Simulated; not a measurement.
# C on Cu(110): change of the work function

How does C on the hollow site change the work function of Cu(110) as the layer fills?

Method: plane-wave DFT, PBE, built-in PAW.

Report form: the programs' logs are mostly left out.

## 1. The starting structure

The cell holds 4 atoms: 4 Cu. Its edges and angles: a = 3.610 Å, b = 2.553 Å, c = 21.829 Å, α = 90.0°, β = 90.0°, γ = 90.0°. Vacuum lies along c.

## 2. The clean slab

The bare slab comes first, as the zero from which every change is counted. The two lowest layers are held at bulk places and the upper ones relax. The dipole correction removes the false field that a one-sided slab makes across the periodic vacuum, so each face gets a flat vacuum level of its own.

File input.yaml:

```yaml
crystal:
  lattice:
    - [3.61, 0.0, 0.0]
    - [0.0, 2.5526554801, 0.0]
    - [0.0, 0.0, 21.8289832201]
  atoms:
    - { symbol: Cu, position: [0.5, 0.5, 0.412295887] }
    - { symbol: Cu, position: [0.0, 0.0, 0.4707652957] }
    - { symbol: Cu, position: [0.5, 0.5, 0.5292347043] }
    - { symbol: Cu, position: [0.0, 0.0, 0.587704113] }
kpoints:
  mp_grid: { grid: [12, 12, 1] }
hamiltonian:
  xc: pbe
scf:
  occupations: { method: fermi_dirac, width: 0.1 }
  convergence: { dr2_threshold: 1.0e-08 }
efield:
  axis: 3
  dipole_correction: true
  ramp_position: 0.97
  ramp_width: 0.06
relax:
  f_tol: 0.02
  max_steps: 60
  constraints: [{ sites: [0, 1] }]
output:
  write_potential: true
  write_density: true
  volumetric_format: npy
```

On the command line:

```console
$ dft run input.yaml --threads 8 --pin off --max-ram 16384MiB --backend cpu --events-out ev --progress --plain --runs-dir out
```

Run time: 8.6 s. Hardware: 8 threads of Intel Xeon 6975P-C (Granite Rapids), shared host; peak memory 0.89 GiB.

Step by step:

```
step  energy less that of the first step (eV)  largest force component (eV/Å)
   1                                   0.0000                          0.4337
   2                                  -0.0113                          0.3031
   3                                  -0.0216                          0.0062
```

The run keeps the 4 symmetry operations that it works with, so distortions that break them were not tested.

The atoms that moved most (Å):

```
atom     dx     dy      dz  length
 Cu3  0.000  0.000   0.076   0.076
 Cu4  0.000  0.000  -0.034   0.034
```

Final coordinates:

```xyz
4
Lattice="3.6100 0.0000 0.0000 0.0000 2.5527 0.0000 0.0000 0.0000 21.8290" Properties=species:S:1:pos:R:3
Cu    1.8050    1.2763    9.0000
Cu    0.0000    0.0000   10.2763
Cu    1.8050    1.2763   11.6287
Cu    0.0000    0.0000   12.7950
```

This step gave:

* energy at zero smearing: -26498.8397 eV
* work function, upper face: 4.434 eV
* dipole along the normal: -3.62e-4 e·Å

Running mean over 1.276 Å of the planar mean; the ramp of the sawtooth is left out. Table of electron's electrostatic potential energy less the Fermi level by z:

z (Å), electron's electrostatic potential energy less the Fermi level (eV) and a bar from the least value:
```
     2.91       4.43 ##############################
     3.35       4.43 ##############################
     3.78       4.43 ##############################
     4.22       4.43 ##############################
     4.66       4.43 ##############################
     5.09       4.42 ##############################
     5.53       4.42 ##############################
     5.97       4.41 ##############################
     6.40       4.37 ##############################
     6.84       4.26 ##############################
     7.28       3.93 #############################
     7.71       2.84 ###########################
     8.15      -0.36 ####################
     8.59      -4.66 ###########
     9.02      -7.63 ####
     9.46      -8.48 ##
     9.90      -8.65 ##
    10.33      -8.48 ##
    10.77      -8.18 ###
    11.06      -8.21 ###
    11.50      -8.77 ##
    11.93      -9.61 
    12.37      -9.54 
    12.81      -8.07 ###
    13.24      -4.48 ###########
    13.68      -0.07 ####################
    14.12       2.99 ###########################
    14.55       3.97 #############################
    14.99       4.27 ##############################
    15.43       4.38 ##############################
    15.86       4.41 ##############################
    16.30       4.43 ##############################
    16.74       4.43 ##############################
    17.17       4.43 ##############################
    17.61       4.43 ##############################
    18.05       4.43 ##############################
    18.48       4.43 ##############################
    18.92       4.43 ##############################
```

The relaxation took 3 steps and lowered the energy by 0.022 eV; the largest force on the free atoms ends at 0.0062 eV/Å.

The work function of the upper face is 4.43 eV.

## 3. Adsorbate added, k-mesh 4×4×1, coverage 0.111 ML

System of this step: Cu36C (C/Cu(110)). The cell holds 37 atoms: 36 Cu and 1 C. Its edges and angles: a = 10.830 Å, b = 7.658 Å, c = 22.395 Å, α = 90.0°, β = 90.0°, γ = 90.0°. Vacuum lies along c.

The clean slab as it ended is repeated in the plane and the adsorbate is set on one face; the cell's size fixes the coverage, and the k-mesh shrinks with it to keep the sampling density about even. Adsorbate and upper layers relax, since the dipole depends on the height.

File input.yaml:

```yaml
crystal:
  lattice:
    - [10.83, 0.0, 0.0]
    - [0.0, 7.6579664403, 0.0]
    - [0.0, 0.0, 22.3950408482]
  atoms:
    - { symbol: Cu, position: [0.1666666667, 0.1666666667, 0.4018746856] }
    - { symbol: Cu, position: [0.0, 0.0, 0.45886622] }
    - { symbol: Cu, position: [0.1666666667, 0.1666666667, 0.5192531579] }
    - { symbol: Cu, position: [0.0, 0.0, 0.5713336687] }
    - { symbol: Cu, position: [0.1666666667, 0.5, 0.4018746856] }
    - { symbol: Cu, position: [0.0, 0.3333333333, 0.45886622] }
    - { symbol: Cu, position: [0.1666666667, 0.5, 0.5192531579] }
    - { symbol: Cu, position: [0.0, 0.3333333333, 0.5713336687] }
[... 25 atom lines left out ...]
    - { symbol: Cu, position: [0.6666666667, 0.6666666667, 0.45886622] }
    - { symbol: Cu, position: [0.8333333333, 0.8333333333, 0.5192531579] }
    - { symbol: Cu, position: [0.6666666667, 0.6666666667, 0.5713336687] }
    - { symbol: C, position: [0.1666666667, 0.1666666667, 0.5981253144] }
kpoints:
  mp_grid: { grid: [4, 4, 1] }
hamiltonian:
  xc: pbe
scf:
  occupations: { method: fermi_dirac, width: 0.1 }
  convergence: { dr2_threshold: 1.0e-08 }
efield:
  axis: 3
  dipole_correction: true
  ramp_position: 0.97
  ramp_width: 0.06
relax:
  f_tol: 0.02
  max_steps: 60
  constraints:
    - { sites: [0, 1, 4, 5, 8, 9, 12, 13, 16, 17, 20, 21, 24, 25, 28, 29, 32, 33] }
output:
  write_potential: true
  write_density: true
  volumetric_format: npy
```

Wall time 7.9 min (8 threads); peak memory 12 GiB.

Step by step:

```
step  energy less that of the first step (eV)  largest force component (eV/Å)
   1                                   0.0000                          2.3034
   2                                  -0.2950                          1.8574
   3                                  -0.8371                          0.2357
   4                                  -0.7753                          0.4766
   5                                  -0.9218                          0.0776
   6                                  -0.9237                          0.0168
```

Relaxation step 4 was tried and not accepted.

The run keeps the 4 symmetry operations that it works with, so distortions that break them were not tested.

The atoms that moved most (Å):

```
atom      dx      dy      dz  length
 Cu4   0.293   0.022   0.125   0.320
 Cu8   0.293  -0.022   0.125   0.320
Cu16  -0.293   0.022   0.125   0.320
Cu20  -0.293  -0.022   0.125   0.320
 Cu3   0.000   0.000  -0.282   0.282
Cu27   0.100   0.000   0.091   0.135
Cu15  -0.100   0.000   0.091   0.135
 Cu7   0.000   0.048  -0.107   0.117
```

The relaxed structure:

```
Cu C
1.0
    10.83000    0.00000    0.00000
     0.00000    7.65797    0.00000
     0.00000    0.00000   22.39504
Cu C
36 1
Direct
  0.16667 0.16667 0.40187
  0.00000 0.00000 0.45887
  0.16667 0.16667 0.50665
  0.02710 0.00283 0.57692
  0.16667 0.50000 0.40187
  0.00000 0.33333 0.45887
  0.16667 0.50622 0.51448
  0.02710 0.33050 0.57692
  0.16667 0.83333 0.40187
  0.00000 0.66667 0.45887
  0.16667 0.82712 0.51448
  0.00544 0.66667 0.57173
  0.50000 0.16667 0.40187
  0.33333 0.00000 0.45887
  0.49074 0.16667 0.52330
  0.30623 0.00283 0.57692
  0.50000 0.50000 0.40187
  0.33333 0.33333 0.45887
  0.49304 0.49580 0.52208
  0.30623 0.33050 0.57692
  0.50000 0.83333 0.40187
  0.33333 0.66667 0.45887
  0.49304 0.83754 0.52208
  0.32789 0.66667 0.57173
  0.83333 0.16667 0.40187
  0.66667 0.00000 0.45887
  0.84260 0.16667 0.52330
  0.66667 0.00069 0.56948
  0.83333 0.50000 0.40187
  0.66667 0.33333 0.45887
  0.84030 0.49580 0.52208
  0.66667 0.33264 0.56948
  0.83333 0.83333 0.40187
  0.66667 0.66667 0.45887
  0.84030 0.83754 0.52208
  0.66667 0.66667 0.56906
  0.16667 0.16667 0.59368
```

This step gave:

```yaml
energy_at_zero_smearing: -238738.4762 eV
work_function_upper_face: 4.619 eV
work_function_lower_face: 4.309 eV
dipole_along_the_normal: -0.1418 e·Å
step_between_the_vacuum_levels: 0.3095 eV
```

Running mean over 1.276 Å of the planar mean; the ramp of the sawtooth is left out. The electron's electrostatic potential energy less the Fermi level by z:

```
z (Å)  electron's electrostatic potential energy less the Fermi level (eV)
    3                                                                 4.31
    4                                                                 4.31
    5                                                                 4.31
    6                                                                 4.29
    7                                                                 4.07
    8                                                                0.887
    9                                                                -7.51
   10                                                                -8.68
   11                                                                -8.21
   12                                                                -9.21
   13                                                                -7.50
   14                                                                 1.89
   15                                                                 4.43
   16                                                                 4.60
   17                                                                 4.62
   18                                                                 4.62
   19                                                                 4.62
```

The relaxation took 6 steps and lowered the energy by 0.92 eV; the largest force on the free atoms ends at 0.017 eV/Å.

The covered face has 4.62 eV, +0.19 eV against the clean one; the bare back face has moved by -0.12 eV, a measure of how thin the slab is.

(Part 1 of 2 ends here.)

[Logs are printed without paths, hosts, clocks, repeated set-up lines and the standing remarks that a program may print on its own settings, such as how far it seeks lower states.]

[Hosts, paths, dates, database ids (printed as entryN), source tags and the programs' standing remarks are cut or masked in the printed files.]

[Maps of the electrostatic potential energy from the program leave out the sawtooth potential of an applied field or a dipole correction, so their vacuum need not be flat; planar profiles and work functions include it.]
